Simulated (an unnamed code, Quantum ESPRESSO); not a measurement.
# puckered GeS, 1 layer against a metal electrode: the electrode's level over the Fermi level at a withheld member of a series

**Set-up.** Quantum ESPRESSO 7.5, PBE, GBRV ultrasoft. The slab is relaxed neutral under PBE-D3(BJ), then held. ESM with bc3: vacuum below and a metal electrode about 6 Å above the top atoms. Fermi-Dirac smearing of 0.004 Ry and a dense mesh. Charges are set per cell from the starting area. The series steps the charge of the slab (positive: electrons removed).

| charge of the slab | electrode's level over the Fermi level (eV) |
| --- | --- |
| 1 ×10¹³ e/cm² | 5.750 |
| 2 ×10¹³ e/cm² | 6.704 |
| 3 ×10¹³ e/cm² | 7.644 |
| 4.5 ×10¹³ e/cm² | 9.046 |
| 7 ×10¹³ e/cm² | 11.379 |
| 8 ×10¹³ e/cm² | 12.314 |

**Question.** What is the electrode's level over the Fermi level at 6 ×10¹³ e/cm²?

**Worked estimate.** The rows at 4.5 ×10¹³ e/cm² and 7 ×10¹³ e/cm² give a slope of (11.379 − (9.046))/(7 − (4.5)) = 0.9332, so a straight line gives 10.446 eV. A parabola through these and the row at 3 ×10¹³ e/cm² gives 10.446 eV.

What the calculation gave: 10.445 eV. The line misses by +0.001 and the parabola by +0.001 eV. Both misses are under 5 % of the step from the nearer row.

Caveats: Vacuum fills the gap; ions don't answer the charge; added electrons can spill towards the electrode at the most negative charges. Charges count on the starting cell, which the relaxation changed by some per cent. Members without a usable value, or on the other side of zero field or charge, are not listed.

Measured cost of this study's runs, whether or not they are used above (Quantum ESPRESSO's pw.x, SCF, PBE, GeS, 4 atoms, k-mesh 16×20×1, cutoff 40 Ry): 10 runs, 2.7 to 3.7 min each, on 4 MPI ranks of Arm Neoverse V2, shared host.
